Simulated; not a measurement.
# Simulated STM of 1T-HfO2 on Al(111), part 3 of 3

Wanted: filled- and empty-state images of 1T-HfO2 on Al(111).

Plane-wave DFT, PBE-D3(BJ), built-in PAW (the session's first sound run).

So far, work function, upper face (eV): step 2 (relaxing the slab) 3.85; step 3 (band densities for the images) 3.83.

### 4. A changed input

Level of this step: plane-wave DFT, PBE-D3(BJ), built-in PAW; Tersoff-Hamann images.

A run with a changed input: it repeats the earlier run that gave the images with kpoints.mp_grid.grid from [12, 12, 1] to [3, 3, 1]; its output block differs too.

Input file input.yaml:

```yaml
crystal:
  lattice:
    - [5.6118446165, 0.0, 0.0]
    - [-2.8059223083, 4.86, 0.0]
    - [0.0, 0.0, 29.5333966465]
  atoms:
    - { symbol: Al, position: [0.0, 0.0, 0.2878097667] }
    - { symbol: Al, position: [0.0, 0.5, 0.2878097667] }
    - { symbol: Al, position: [0.5, 0.0, 0.2878097667] }
    - { symbol: Al, position: [0.5, 0.5, 0.2878097667] }
    - { symbol: Al, position: [0.3333333333, 0.1666666667, 0.366983477] }
    - { symbol: Al, position: [0.3333333333, 0.6666666667, 0.366983477] }
    - { symbol: Al, position: [0.8333333333, 0.1666666667, 0.366983477] }
    - { symbol: Al, position: [0.8333333333, 0.6666666667, 0.366983477] }
    - { symbol: Al, position: [0.1676893491, 0.3337284295, 0.4443997855] }
    - { symbol: Al, position: [0.1666666667, 0.8333333333, 0.4443801069] }
    - { symbol: Al, position: [0.6662715705, 0.3339609196, 0.4443997855] }
    - { symbol: Al, position: [0.6660390804, 0.8323106509, 0.4443997855] }
    - { symbol: Al, position: [-0.0002676296, -2.03515e-05, 0.5228731796] }
    - { symbol: Al, position: [2.03515e-05, 0.499752722, 0.5228731796] }
    - { symbol: Al, position: [0.500247278, 0.0002676296, 0.5228731796] }
    - { symbol: Al, position: [0.5, 0.5, 0.5249368824] }
    - { symbol: O, position: [0.5, 0.5, 0.628963201] }
    - { symbol: O, position: [0.8333333333, 0.1666666667, 0.6293420716] }
    - { symbol: O, position: [0.1666666667, 0.8333333333, 0.6293422376] }
    - { symbol: Hf, position: [0.4999811993, 0.1665271748, 0.6620696208] }
    - { symbol: Hf, position: [0.8334728252, 0.8334540244, 0.6620696208] }
    - { symbol: Hf, position: [0.1665459756, 0.5000188007, 0.6620696208] }
    - { symbol: O, position: [0.4999854146, 0.8330460019, 0.6950368006] }
    - { symbol: O, position: [0.8330605874, 0.5000145854, 0.6950368006] }
    - { symbol: O, position: [0.1669539981, 0.1669394126, 0.6950368006] }
kpoints:
  mp_grid: { grid: [3, 3, 1] }
hamiltonian:
  xc: pbe
  dispersion: d3bj
scf:
  occupations: { method: fermi_dirac, width: 0.05 }
  convergence: { dr2_threshold: 1.0e-09 }
  n_extra_bands: 46
efield:
  axis: 3
  dipole_correction: true
  ramp_position: 0.97
  ramp_width: 0.06
output:
  band_densities: [{ e_range: [-0.5, 0] }, { e_range: [0, 0.5] }]
  write_potential: true
  write_density: true
  volumetric_format: npy
```

The run is started by

```
$ dft run input.yaml --threads 4 --pin off --max-ram 6144MiB --backend cpu --events-out ev --progress --plain --runs-dir out
```

Numbers of over 12 decimals in the logs are rounded to 6 here.

The program printed:

```text
[...]
Crystal: 25 atoms, lattice volume = 805.481 Å³
Basis set: ecut = 420 eV, 15771 PW (Γ)
Bands: 127, of which v1, the nominal top of the filled ones, is band 81 counted from 1 (80 counted from 0)
Symmetry: 3 space group operations
[...]
k-points: 3 of 9 (time reversal used)
[...]
SCF iter   1: F=—  HF=-59186.242119 eV  |F-HF|=—  |Δ(HF+E_count)|=         —  Δρ=2.79e-3  dr2=6.77e-1  ethr=1.77e-3  p=-0.165 e·Å  D=-3.71e-2 V/Å  ΔV_dip=1.10 eV  dr2_dipole=2.40e-1  V_vac-E_F(+/−)=4.93/3.84 eV  ⟨swp⟩=7.7  Hψ=1848  notcnv=0  defer=54
[...]
SCF iter  16: F=-59186.165830 eV  HF=-59186.165830 eV  |F-HF|=2.91e-10  |Δ(HF+E_count)|=  3.49e-10  Δρ=1.03e-7  dr2=1.70e-10  ethr=1.00e-12  p=0.035 e·Å  D=7.78e-3 V/Å  ΔV_dip=-0.23 eV  dr2_dipole=3.76e-13  V_vac-E_F(+/−)=3.86/4.09 eV  ⟨swp⟩=20.3  Hψ=2201  notcnv=0
SCF 1 converged in 16 iterations: F = -59186.165830 eV  dr2 = 1.70e-10
[...]
SCF converged after 16 iterations
Free energy (F): -59186.165830 eV
[...]
Internal energy: -59186.074247 eV  (E = F + TS)
E sigma→0 (E₀):  -59186.120038 eV
Entropy (-TS):   -0.091584 eV (-3.663 meV/atom)
Fermi energy:    2.791857 eV
Dipole field:    D = 0.007785 V/Å  (p = 0.034655 e·Å, saw-weighted, corrected)
Work function:   Φ+ = 3.8621 eV   Φ− = 4.0921 eV
[...]
--- Band table (eV) ---
  k-point 0: bands = [... 77 lower, 0.7145, 0.7145, 0.7363, 2.1647, 2.6169, 2.6169, 2.7004, 2.7653, ... 42 higher]
  k-point 1: bands = [... 77 lower, 1.7752, 1.7967, 2.4045, 2.7818, 2.9643, 2.9800, 3.4155, 3.4930, ... 42 higher]
  k-point 2: bands = [... 77 lower, 1.1010, 1.9957, 2.0014, 3.2016, 3.6281, 3.6407, 3.6479, 3.9594, ... 42 higher]
--- Band densities, each state counted as filled ---
  window                                       electrons  max residual (eV)  cut levels
  e_range: [-0.5, 0]                            3.777778             3.4e-6           0
  e_range: [0, 0.5]                             3.333333             7.1e-6           0
```

The job ended after 18 s (4 threads of Arm Neoverse V1, shared host; peak memory 1.6 GiB).

| quantity | this run | earlier run | difference |
| --- | --- | --- | --- |
| work function, upper face (eV) | 3.862 | 3.833 | 0.029 |
| work function, lower face (eV) | 4.092 | 4.037 | 0.055 |
| dipole along the normal (e·Å) | 0.03466 | 0.03062 | 0.0040 |
| decay constant at -0.5 V (Å⁻¹) | 1.163 | 1.065 | 0.098 |
| corrugation at -0.5 V, setpoint from 3 Å (Å) | 0.3814 | 0.05075 | 0.33 |
| decay constant at +0.5 V (Å⁻¹) | 1.363 | 1.281 | 0.082 |
| corrugation at +0.5 V, setpoint from 3 Å (Å) | 0.6454 | 0.4705 | 0.17 |

What moves beyond 0.01 in its unit (for the dipole 0.5 % and 5e-5 e·Å, for corrugations under 0.1 Å a tenth of their size): corrugation at -0.5 V, setpoint from 3 Å (+0.331 Å), dipole along the normal (+0.00404 e·Å), corrugation at +0.5 V, setpoint from 3 Å (+0.175 Å), decay constant at -0.5 V (+0.0982 Å⁻¹) and decay constant at +0.5 V (+0.0819 Å⁻¹), among others.

The change shows in the results, which are not taken further.

### 5. Varying the input

An input spoilt on purpose, to show how the run answers: it repeats the earlier run that gave the images with total_charge to 4, and scf.max_iter set to 100; its output block differs too.

Changes to input.yaml since step 4:

```diff
@@ -32,3 +32,3 @@
 kpoints:
-  mp_grid: { grid: [3, 3, 1] }
+  mp_grid: { grid: [12, 12, 1] }
 hamiltonian:
@@ -40,2 +40,3 @@
   n_extra_bands: 46
+  max_iter: 100
 efield:
@@ -50 +51,2 @@
   volumetric_format: npy
+total_charge: 4
```

The program printed:

```text
Error: efield: with total_charge ≠ 0 without external_charges — the saw-weighted dipole of a charged cell depends on the ramp position (the isolated-slab reference a dipole correction restores does not exist for a charged slab), so the field energy is ill-defined under the jellium convention; neutralise the cell or drop the efield: block, which crystal.periodic lets a charged slab do
```

Wall time 0.03 s (4 threads); peak memory 0.032 GiB.

The input was rejected at the start.

The program's message: “Error: efield: with total_charge ≠ 0 without external_charges — the saw-weighted dipole of a charged cell depends on the ramp position (the isolated-slab reference a dipole correction restores does no …”

The fault put into the input: a net charge in a cell with a dipole correction and no gate.

### 6. Outcome

```json
{
 "work function": "3.83 eV",
 "filled states, sample bias -0.1 V, setpoint the mean density at 3 Å": "corrugation 0.13 Å, highest over Hf",
 "filled states, sample bias -0.1 V, setpoint the mean density at 5 Å": "corrugation 0.026 Å, highest over O",
 "filled states, sample bias -0.5 V, setpoint the mean density at 3 Å": "corrugation 0.051 Å, highest over O",
 "filled states, sample bias -0.5 V, setpoint the mean density at 5 Å": "corrugation 0.0083 Å, too flat to name a site",
 "filled states, sample bias -1 V, setpoint the mean density at 3 Å": "corrugation 0.049 Å, highest over O",
 "filled states, sample bias -1 V, setpoint the mean density at 5 Å": "corrugation 0.0069 Å, too flat to name a site",
 "empty states, sample bias +0.1 V, setpoint the mean density at 3 Å": "corrugation 0.43 Å, highest over Hf",
 "empty states, sample bias +0.1 V, setpoint the mean density at 5 Å": "corrugation 0.12 Å, highest over Hf",
 "empty states, sample bias +0.5 V, setpoint the mean density at 3 Å": "corrugation 0.47 Å, highest over Hf",
 "empty states, sample bias +0.5 V, setpoint the mean density at 5 Å": "corrugation 0.19 Å, highest over Hf",
 "empty states, sample bias +1 V, setpoint the mean density at 3 Å": "corrugation 0.41 Å, highest over Hf",
 "empty states, sample bias +1 V, setpoint the mean density at 5 Å": "corrugation 0.19 Å, highest over Hf"
}
```

The bright spots lie over Hf or, by bias and height, over O in the filled states and over Hf in the empty states, with corrugations from 0.0069 to 0.47 Å. Between 3 and 5 Å the density falls as exp(−2κz) with κ from 1.06 to 1.28 Å⁻¹, so the current drops by a factor of 8.4 to 13 per ångström. Windows of 0.1 eV or less hold few states of the mesh, so their images are sensitive to sampling. The Tersoff-Hamann model takes an s-wave tip and leaves out forces between tip and sample. The metal is strained in the plane to fit the layer, and one registry was run. Spin-orbit coupling is left out, which matters for the bands of elements this heavy.

[Logs are printed without paths, hosts, clocks, repeated set-up lines and the standing remarks that a program may print on its own settings, such as how far it seeks lower states.]

[Hosts, paths, dates, database ids (printed as entryN), source tags and the programs' standing remarks are cut or masked in the printed files.]
